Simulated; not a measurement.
# Simulated STM of Mo(100)-(3x1) missing row, part 2 of 3

What would an STM show on Mo(100)-(3x1) missing row at several biases?

Plane-wave DFT, PBE, built-in PAW (the session's first sound run).

So far, work function, upper face (eV): step 2 (relaxing the slab) 3.83.

## Step 3: Band densities for the images

This step: plane-wave DFT, PBE, built-in PAW; Tersoff-Hamann images.

In the Tersoff-Hamann model the current follows the density of the states between the Fermi level and the bias, at the tip's place. That density is a faint tail, so the mesh is dense, empty bands are added and converged tightly, and narrow windows give the spectrum.

Contents of input.yaml:

```yaml
crystal:
  lattice:
    - [9.45, 0.0, 0.0]
    - [0.0, 3.15, 0.0]
    - [0.0, 0.0, 23.3]
  atoms:
    - { symbol: Mo, position: [1.7e-09, 0.0, 0.364806867] }
    - { symbol: Mo, position: [0.3333333317, 0.0, 0.364806867] }
    - { symbol: Mo, position: [0.6666666667, 0.0, 0.364806867] }
    - { symbol: Mo, position: [0.1666666667, 0.5, 0.4324034335] }
    - { symbol: Mo, position: [0.5000000017, 0.5, 0.4324034335] }
    - { symbol: Mo, position: [0.8333333317, 0.5, 0.4324034335] }
    - { symbol: Mo, position: [-0.0012162458, 0.0, 0.4986808195] }
    - { symbol: Mo, position: [0.3345495791, 0.0, 0.4986808195] }
    - { symbol: Mo, position: [0.6666666667, 0.0, 0.5015449551] }
    - { symbol: Mo, position: [0.1666666667, 0.5, 0.5686974837] }
    - { symbol: Mo, position: [0.4955641668, 0.5, 0.5681392066] }
    - { symbol: Mo, position: [0.8377691665, 0.5, 0.5681392066] }
    - { symbol: Mo, position: [-0.0036285982, 0.0, 0.6261108454] }
    - { symbol: Mo, position: [0.3369619315, 0.0, 0.6261108454] }
kpoints:
  mp_grid: { grid: [8, 20, 1] }
hamiltonian:
  xc: pbe
scf:
  occupations: { method: fermi_dirac, width: 0.05 }
  convergence: { dr2_threshold: 1.0e-09 }
  n_extra_bands: 28
efield:
  axis: 3
  dipole_correction: true
  ramp_position: 0.97
  ramp_width: 0.06
output:
  band_densities:
    - { e_range: [-0.3, 0] }
    - { e_range: [-1.0, 0] }
    - { e_range: [-2.0, 0] }
    - { e_range: [0, 0.3] }
    - { e_range: [0, 1.0] }
    - { e_range: [0, 2.0] }
    - { e_range: [-2.0, -1.8] }
    - { e_range: [-1.8, -1.6] }
    - { e_range: [-1.6, -1.4] }
    - { e_range: [-1.4, -1.2] }
    - { e_range: [-1.2, -1.0] }
    - { e_range: [-1.0, -0.8] }
    - { e_range: [-0.8, -0.6] }
    - { e_range: [-0.6, -0.4] }
    - { e_range: [-0.4, -0.2] }
    - { e_range: [-0.2, 0.0] }
    - { e_range: [0.0, 0.2] }
    - { e_range: [0.2, 0.4] }
    - { e_range: [0.4, 0.6] }
    - { e_range: [0.6, 0.8] }
    - { e_range: [0.8, 1.0] }
    - { e_range: [1.0, 1.2] }
    - { e_range: [1.2, 1.4] }
    - { e_range: [1.4, 1.6] }
    - { e_range: [1.6, 1.8] }
    - { e_range: [1.8, 2.0] }
  band_residual_tolerance: 0.0001
  dos: { projected: true, e_range: [-5, 4] }
  write_potential: true
  write_density: true
  volumetric_format: npy
```

Started as:

```
> dft run input.yaml --threads 4 --pin off --max-ram 6144MiB --backend cpu --events-out ev --progress --plain --runs-dir out
```

Numbers of over 12 decimals in the logs are rounded to 6 here.

The log of the run:

```text
[...]
Crystal: 14 atoms, lattice volume = 693.583 Å³
Basis set: ecut = 420 eV, 13573 PW (Γ)
Bands: 126, of which v1, the nominal top of the filled ones, is band 98 counted from 1 (97 counted from 0)
Symmetry: 4 space group operations
[...]
k-points: 55 of 160
[...]
SCF iter   1: F=—  HF=-69371.657505 eV  |F-HF|=—  |Δ(HF+E_count)|=         —  Δρ=6.11e-3  dr2=8.63e-1  ethr=1.77e-3  p=0.054 e·Å  D=1.40e-2 V/Å  ΔV_dip=-0.33 eV  dr2_dipole=3.05e-4  V_vac-E_F(+/−)=3.75/4.08 eV  ⟨swp⟩=9.1  Hψ=32262  notcnv=0  defer=69
[...]
SCF iter  11: F=-69371.607257 eV  HF=-69371.607257 eV  |F-HF|=8.73e-11  |Δ(HF+E_count)|=   4.00e-9  Δρ=2.03e-7  dr2=6.56e-10  ethr=1.00e-12  p=0.017 e·Å  D=4.45e-3 V/Å  ΔV_dip=-0.10 eV  dr2_dipole=6.46e-12  V_vac-E_F(+/−)=3.85/3.95 eV  ⟨swp⟩=17.3  Hψ=25968  notcnv=0
SCF 1 converged in 11 iterations: F = -69371.607257 eV  dr2 = 6.56e-10
[...]
NSCF: frozen V_eff on 54 k-points
efield: sawtooth ramp at fractional position 0.9700 (kept from the solve that this one continues, or follows in the run), width 0.0600; the density the first Hamiltonian is built on has a dipole p = 0.017 e·Å; the dipole correction subtracts the counter field D = 4.45e-3 V/Å, which shifts the + side's vacuum level by -0.10 eV against the − side's; the planar-averaged density in the ramp window peaks in size at 8.2e-7 e/Å³
[...]
SCF converged after 11 iterations
Free energy (F): -69371.607257 eV
[...]
Internal energy: -69371.464744 eV  (E = F + TS)
E sigma→0 (E₀):  -69371.536001 eV
Entropy (-TS):   -0.142513 eV (-10.179 meV/atom)
Fermi energy:    4.027154 eV
Dipole field:    D = 0.004454 V/Å  (p = 0.017071 e·Å, saw-weighted, corrected)
Work function:   Φ+ = 3.8490 eV   Φ− = 3.9528 eV
[...]
--- Band table (eV; the first three rows and the last of 55) ---
  k-point 0: bands = [... 94 lower, 3.4455, 3.7392, 3.7533, 3.9481, 3.9613, 3.9890, 4.1429, 4.2415, ... 24 higher]
  k-point 1: bands = [... 94 lower, 3.4489, 3.7134, 3.7647, 3.8763, 3.9229, 4.0646, 4.1031, 4.2968, ... 24 higher]
  k-point 2: bands = [... 94 lower, 3.4423, 3.6248, 3.7664, 3.8326, 3.9408, 4.0380, 4.2000, 4.2410, ... 24 higher]
  k-point 54: bands = [... 94 lower, 3.7649, 4.1539, 4.2753, 4.3852, 4.3987, 4.4843, 4.9991, 5.1566, ... 24 higher]
--- Band densities, each state counted as filled ---
  window                                       electrons  max residual (eV)  cut levels
  e_range: [-0.3, 0]                            5.125000             4.8e-6           0
  e_range: [-1, 0]                             16.337500             4.8e-6           0
  e_range: [-2, 0]                             33.100000             4.8e-6           0
  e_range: [0, 0.3]                             4.487500             4.7e-5           0
  e_range: [0, 1]                              15.987500             4.7e-5           0
  e_range: [0, 2]                              39.450000             3.6e-5           0
  e_range: [-2, -1.8]                           3.762500             1.5e-6           0
  e_range: [-1.8, -1.6]                         3.450000             1.8e-6           0
  e_range: [-1.6, -1.4]                         3.300000             1.5e-6           0
  e_range: [-1.4, -1.2]                         3.125000             1.8e-6           0
  e_range: [-1.2, -1]                           3.125000             1.6e-6           0
  e_range: [-1, -0.8]                           2.850000             2.1e-6           0
  e_range: [-0.8, -0.6]                         3.487500             1.8e-6           0
  e_range: [-0.6, -0.4]                         3.500000             2.4e-6           0
  e_range: [-0.4, -0.2]                         2.800000             2.1e-6           0
  e_range: [-0.2, 0]                            3.700000             4.8e-6           0
  e_range: [0, 0.2]                             3.025000             4.7e-5           0
  e_range: [0.2, 0.4]                           2.675000             4.7e-5           0
  e_range: [0.4, 0.6]                           3.150000             4.7e-5           0
  e_range: [0.6, 0.8]                           3.075000             3.5e-5           0
  e_range: [0.8, 1]                             4.062500             3.5e-5           0
  e_range: [1, 1.2]                             4.237500             3.5e-5           0
  e_range: [1.2, 1.4]                           5.137500             3.5e-5           0
  e_range: [1.4, 1.6]                           5.487500             3.5e-5           0
  e_range: [1.6, 1.8]                           4.087500             3.3e-5           0
  e_range: [1.8, 2]                             4.512500             2.8e-5           0
```

It took 4.3 min on 4 threads of Intel Xeon Platinum 8488C (Sapphire Rapids), shared host; peak memory 5.4 GiB; 17 min of CPU time.

Reading the cycles: dr2 is the Hartree energy of the density residual (eV), the measure of convergence; HF is the Harris–Foulkes estimate of the energy, which meets the free energy F at convergence.

Numbers from this step:

| Property | Result |
| --- | --- |
| energy at zero smearing | -69371.5360 eV |
| work function, upper face | 3.849 eV |
| work function, lower face | 3.953 eV |
| dipole along the normal | 0.01707 e·Å |
| decay constant at -0.3 V | 1.001 Å⁻¹ |
| decay constant at -1 V | 1.049 Å⁻¹ |
| decay constant at -2 V | 1.071 Å⁻¹ |
| decay constant at +0.3 V | 0.9600 Å⁻¹ |
| decay constant at +1 V | 0.9150 Å⁻¹ |
| decay constant at +2 V | 0.9008 Å⁻¹ |
| step between the vacuum levels | -0.1038 eV |

Tip height over the top atom over a1 and a2. Constant current at the density 1.710e-05 e/Å^3, sample bias +0.3 V.

Ten even steps from '0' (3.80 Å) to '9' (4.75 Å):
```
8999999987642100135678
8999999987642100135678
8999999987642100135678
9999999987642100135678
9999999987642100235678
9999999987642100235678
9999999987642100235678
9999999987642100235688
9999999987642100235688
9999999987642100235688
9999999987642100235688
9999999987642100235688
9999999987642100235688
9999999987642100235688
9999999987642100235688
9999999987642100235688
9999999987642100235678
9999999987642100235678
9999999987642100235678
9999999987642100135678
8999999987642100135678
8999999987642100135678
8999999987642100135678
8999999987642100135678
```
Columns: a1 from 0 to 0.984; rows upwards: a2 from 0 to 0.958.

Tip height over the top atom over a1 and a2. Constant current at the density 1.534e-03 e/Å^3, sample bias +1 V.

Ten even steps from '0' (1.62 Å) to '9' (3.28 Å):
```
9999999999864100357899
9999999999864100357899
9999999999864100357899
9999999999864100357899
9999999999764100357899
9999999998764100357899
9999999998764100357899
9999999998764100357899
9999999998764100257899
9999999998764100257899
9999999998763100257899
9999999998763100257899
9999999998763100257899
9999999998764100257899
9999999998764100257899
9999999998764100357899
9999999998764100357899
9999999998764100357899
9999999999764100357899
9999999999864100357899
9999999999864100357899
9999999999864100357899
9999999999864100357899
9999999999864100357899
```
Columns: a1 from 0 to 0.984; rows upwards: a2 from 0 to 0.958.

Tip height over the top atom over a1 and a2. Constant current at the density 5.967e-04 e/Å^3, sample bias -1 V.

Values in Å, 12 rows by 16 columns, each cell a mean:
```
3.18 3.24 3.26 3.26 3.24 3.17 3.04 2.87 2.56 2.25 2.00 2.12 2.44 2.75 2.97 3.12
3.19 3.24 3.26 3.26 3.24 3.17 3.05 2.88 2.58 2.26 2.01 2.13 2.45 2.77 2.99 3.13
3.20 3.24 3.26 3.26 3.24 3.18 3.07 2.90 2.60 2.28 2.03 2.15 2.47 2.79 3.01 3.14
3.21 3.24 3.25 3.25 3.24 3.19 3.09 2.92 2.62 2.30 2.04 2.17 2.49 2.81 3.03 3.16
3.21 3.25 3.25 3.25 3.25 3.20 3.10 2.94 2.63 2.31 2.06 2.18 2.50 2.82 3.04 3.17
3.22 3.25 3.25 3.25 3.25 3.21 3.11 2.94 2.64 2.32 2.06 2.19 2.51 2.83 3.05 3.17
3.22 3.25 3.25 3.25 3.25 3.20 3.10 2.94 2.64 2.31 2.06 2.18 2.50 2.83 3.04 3.17
3.21 3.25 3.25 3.25 3.24 3.20 3.09 2.93 2.63 2.30 2.05 2.17 2.50 2.82 3.03 3.16
3.20 3.24 3.25 3.25 3.24 3.19 3.08 2.91 2.61 2.29 2.04 2.16 2.48 2.80 3.02 3.15
3.19 3.24 3.26 3.26 3.24 3.18 3.06 2.89 2.59 2.27 2.02 2.14 2.46 2.78 3.00 3.13
3.19 3.24 3.26 3.26 3.24 3.17 3.05 2.87 2.57 2.26 2.00 2.13 2.44 2.76 2.98 3.12
3.18 3.24 3.26 3.26 3.24 3.16 3.04 2.86 2.56 2.25 2.00 2.12 2.44 2.75 2.97 3.11
```
Columns: a1 from 0 to 0.984; rows upwards: a2 from 0 to 0.958.

Tip height over the top atom over a1 and a2. Constant current at the density 7.292e-04 e/Å^3, sample bias -2 V.

Ten even steps from '_' (2.09 Å) to '@' (3.23 Å):
```
@@@@@@@@@@@@@@@@%%##**++--..____::==**##%%@@
@@@@@@@@@@@@@@@@%%##**++--..____::==**##%%@@
@@@@@@@@@@@@@@@@%%%%**++--..____::==**##%%@@
@@@@@@@@@@@@@@@@%%%%**++--..____::==**##%%@@
@@@@@@@@@@@@@@@@@@%%**++--..____::==**##%%@@
@@@@@@@@@@@@@@@@@@%%##++--..____::==**##%%@@
@@@@@@@@@@@@@@@@@@%%##++--..____::==**##%%@@
@@@@@@@@@@@@@@@@@@%%##++--..____::==**##%%@@
@@@@@@@@@@@@@@@@@@%%##++--..____::==**##%%@@
@@@@@@@@@@@@@@@@@@%%##++--..____::==**%%%%@@
@@@@@@@@@@@@@@@@@@%%##++--..__..::==**%%%%@@
@@@@@@@@@@@@@@@@@@%%##++--..__..::==**%%@@@@
@@@@@@@@@@@@@@@@@@%%##++--..__..::==**%%%%@@
@@@@@@@@@@@@@@@@@@%%##++--..____::==**%%%%@@
@@@@@@@@@@@@@@@@@@%%##++--..____::==**##%%@@
@@@@@@@@@@@@@@@@@@%%##++--..____::==**##%%@@
@@@@@@@@@@@@@@@@@@%%##++--..____::==**##%%@@
@@@@@@@@@@@@@@@@@@%%##++--..____::==**##%%@@
@@@@@@@@@@@@@@@@@@%%**++--..____::==**##%%@@
@@@@@@@@@@@@@@@@%%%%**++--..____::==**##%%@@
@@@@@@@@@@@@@@@@%%%%**++--..____::==**##%%@@
@@@@@@@@@@@@@@@@%%##**++--..____::==**##%%@@
@@@@@@@@@@@@@@@@%%##**++--..____::==**##%%@@
@@@@@@@@@@@@@@@@%%##**++--..____::==**##%%@@
```
Columns: a1 from 0 to 0.984; rows upwards: a2 from 0 to 0.958.

Density over a1 and a2. Constant height 4.5 Å over the top atom, sample bias -2 V.

Ten even steps from '_' (0.87 × 1e-5 e/Å³) to '@' (5.09 × 1e-5 e/Å³):
```
##%%@@@@@@@@%%##**==--..__________..::--++##
##%%@@@@@@@@%%##**==--..__________..::==++##
##%%@@@@@@@@%%##**==--..__________..::==++##
##%%@@@@@@@@%%##**==--..__________..::==++##
##%%@@@@@@@@%%##**==--..__________..::==++##
##%%@@@@@@@@%%##**==--::__________..::==++##
##%%@@@@@@@@%%##**==--::__________..::==++##
##%%@@@@@@@@%%##**==--::..________..::==++##
##%%@@@@@@@@%%##**==--::..________..::==++##
##%%@@@@@@@@%%##**++--::..________..::==++##
##%%@@@@@@@@@@##**++--::..________..::==++##
##%%@@@@@@@@@@##**++--::..________..::==++##
##%%@@@@@@@@@@##**++--::..________..::==++##
##%%@@@@@@@@%%##**++--::..________..::==++##
##%%@@@@@@@@%%##**==--::..________..::==++##
##%%@@@@@@@@%%##**==--::..________..::==++##
##%%@@@@@@@@%%##**==--::__________..::==++##
##%%@@@@@@@@%%##**==--::__________..::==++##
##%%@@@@@@@@%%##**==--..__________..::==++##
##%%@@@@@@@@%%##**==--..__________..::==++##
##%%@@@@@@@@%%##**==--..__________..::==++##
##%%@@@@@@@@%%##**==--..__________..::==++##
##%%@@@@@@@@%%##**==--..__________..::--++##
##%%@@@@@@@@%%##**==--..__________..::--++##
```
Columns: a1 from 0 to 0.984; rows upwards: a2 from 0 to 0.958.

The local density of states 4 A over the top atom by energy, zero at the Fermi level; values in e/(Å³ eV):

```csv
energy (eV),mean over the cell,over Mo (atom 13)
-1.90,5.4e-6,7.4e-6
-1.70,8.0e-6,1.1e-5
-1.50,8.2e-6,1.1e-5
-1.30,1.8e-5,2.3e-5
-1.10,2.2e-5,2.6e-5
-0.90,2.4e-5,2.9e-5
-0.70,4.4e-5,5.8e-5
-0.50,5.8e-5,7.9e-5
-0.30,7.2e-5,9.5e-5
-0.10,1.8e-4,2.6e-4
0.10,1.1e-4,1.5e-4
0.30,1.8e-4,2.6e-4
0.50,2.1e-4,3.0e-4
0.70,4.1e-4,6.2e-4
0.90,3.8e-4,5.8e-4
1.10,2.6e-4,4.2e-4
1.30,5.8e-4,9.9e-4
1.50,3.2e-4,5.2e-4
1.70,2.1e-4,3.2e-4
1.90,2.8e-4,4.5e-4
```

States from -2 to 0 eV. Planar mean of the window's density against height over the top atom:

```
height over the top atom (Å)  planar mean of the window's density (e/Å³)
                        1.50                                      0.0154
                        1.75                                     0.00942
                        2.00                                     0.00571
                        2.25                                     0.00344
                        2.50                                     0.00206
                        2.75                                     0.00123
                        3.00                                      7.3e-4
                        3.25                                      4.3e-4
                        3.50                                      2.5e-4
                        3.75                                      1.5e-4
                        4.00                                      8.8e-5
                        4.25                                      5.1e-5
                        4.50                                      3.0e-5
                        4.75                                      1.7e-5
                        5.00                                      1.0e-5
                        5.25                                      5.8e-6
                        5.50                                      3.4e-6
                        5.75                                      1.9e-6
                        6.00                                      1.1e-6
                        6.25                                      6.5e-7
                        6.50                                      3.7e-7
                        6.75                                      2.2e-7
                        7.00                                      1.3e-7
```

Projected DOS per atom over height of the atomic layer and energy from the Fermi level. Layers: Mo3 Mo3 Mo3 Mo3 Mo2 from below.

Values in states/eV, 22 rows by 5 columns, each cell a mean:
```
0.94 1.52 1.80 1.51 1.22
1.03 1.43 1.90 1.64 1.53
2.11 1.69 1.53 1.66 1.57
2.16 1.56 1.59 1.43 1.61
1.51 1.03 1.20 1.29 1.53
1.44 0.72 0.92 0.81 1.60
1.61 0.59 0.67 0.68 1.47
2.51 0.58 0.71 0.83 1.48
2.21 0.61 0.68 0.93 1.49
1.75 0.72 0.59 0.91 1.57
1.33 0.77 0.88 0.99 1.61
1.37 0.94 1.16 1.12 1.45
1.41 1.15 0.94 1.20 1.52
1.37 1.27 0.93 1.18 1.29
1.38 1.67 1.25 1.52 1.35
1.12 1.85 1.47 1.85 1.57
1.10 1.80 1.70 1.62 1.35
1.12 1.68 1.64 1.31 1.07
0.49 1.10 1.25 1.06 0.80
0.38 1.16 1.53 1.11 0.52
0.39 1.23 1.52 1.10 0.57
0.16 0.53 0.76 0.57 0.29
```
Columns: height of the atomic layer (Å) from 8.5 to 14.6 (not evenly spaced); rows upwards: energy from the Fermi level (eV) from -4.97 to 2.38.

Band density in the ca plane at fractional y = 0.000, with atoms of Mo within 0.2 Å of it.

Ten steps, logarithmic in the rise over the least value, from '0' (0.00 Å⁻³) to '9' (0.16 Å⁻³), each cell a mean:
```
00000011235689985323567752147888643211000000
00000011235688875323455542135777532210000000
00000011245666654223344432234555432110000000
00000012245565532223333333344444321100000000
00000012345666543222333344444433221000000000
00000012345787775322444454433322110000000000
00000012345899996322576664322111100000000000
00000011245799996322577763211111000000000000
00000012345799996322577764211111100000000000
00000012345788886322465554332221110000000000
00000012345676654222333444443332211000000000
00000012345665432223333333444443321100000000
00000011245566543223333333334554432100000000
00000011235677764223444442134666532110000000
00000011235789985323566652136887643210000000
00000011234689985323667763247888754321000000
00000011234799985323577753235787764321000000
00000001235688875223455543234676654321000000
00000001234566653222344432123455554321000000
00000001234555432222334332123344444321000000
00000001234566543222344332123444444321000000
00000001234677764212444432224566554321000000
00000011235799985323566653235777764321000000
00000011234689985323677763246888764321000000
```
Columns run along c (16.0 Å, from fractional 0.15 to 0.84 of the cell), rows up along a (9.4 Å). Atoms in or near the plane, at fractional coordinates: Mo at (0.36, 0.00), Mo at (0.36, 0.33), Mo at (0.36, 0.67), Mo at (0.50, 0.00), Mo at (0.50, 0.33), Mo at (0.50, 0.67), Mo at (0.63, 0.00), Mo at (0.63, 0.34).

Band density in the ca plane at fractional y = 0.000, with atoms of Mo within 0.2 Å of it.

Values in Å⁻³, 13 rows by 16 columns, each cell a mean:
```
0.00 0.00 0.00 0.03 0.25 0.26 0.03 0.06 0.09 0.02 0.15 0.18 0.02 0.00 0.00 0.00
0.00 0.00 0.00 0.02 0.08 0.06 0.02 0.03 0.04 0.03 0.06 0.06 0.01 0.00 0.00 0.00
0.00 0.00 0.00 0.02 0.08 0.05 0.02 0.02 0.03 0.04 0.04 0.02 0.01 0.00 0.00 0.00
0.00 0.00 0.00 0.03 0.26 0.28 0.04 0.06 0.10 0.05 0.02 0.01 0.00 0.00 0.00 0.00
0.00 0.00 0.00 0.04 0.29 0.32 0.04 0.08 0.12 0.05 0.02 0.01 0.00 0.00 0.00 0.00
0.00 0.00 0.00 0.03 0.14 0.12 0.02 0.03 0.05 0.05 0.03 0.01 0.00 0.00 0.00 0.00
0.00 0.00 0.00 0.02 0.06 0.04 0.01 0.02 0.03 0.03 0.05 0.04 0.01 0.00 0.00 0.00
0.00 0.00 0.00 0.03 0.18 0.18 0.03 0.05 0.07 0.02 0.10 0.13 0.02 0.00 0.00 0.00
0.00 0.00 0.00 0.03 0.26 0.30 0.03 0.08 0.11 0.02 0.16 0.21 0.03 0.00 0.00 0.00
0.00 0.00 0.00 0.03 0.20 0.20 0.03 0.06 0.06 0.02 0.09 0.12 0.03 0.00 0.00 0.00
0.00 0.00 0.00 0.02 0.06 0.04 0.01 0.02 0.02 0.01 0.02 0.03 0.02 0.00 0.00 0.00
0.00 0.00 0.00 0.02 0.12 0.10 0.02 0.03 0.03 0.01 0.05 0.06 0.02 0.00 0.00 0.00
0.00 0.00 0.00 0.03 0.26 0.29 0.03 0.08 0.11 0.03 0.14 0.20 0.04 0.00 0.00 0.00
```
Columns run along c (16.0 Å, from fractional 0.15 to 0.84 of the cell), rows up along a (9.4 Å). Atoms in or near the plane, at fractional coordinates: Mo at (0.36, 0.00), Mo at (0.36, 0.33), Mo at (0.36, 0.67), Mo at (0.50, 0.00), Mo at (0.50, 0.33), Mo at (0.50, 0.67), Mo at (0.63, 0.00), Mo at (0.63, 0.34).

(Part 2 of 3 ends here.)

[Logs are printed without paths, hosts, clocks, repeated set-up lines and the standing remarks that a program may print on its own settings, such as how far it seeks lower states.]

[Hosts, paths, dates, database ids (printed as entryN), source tags and the programs' standing remarks are cut or masked in the printed files.]
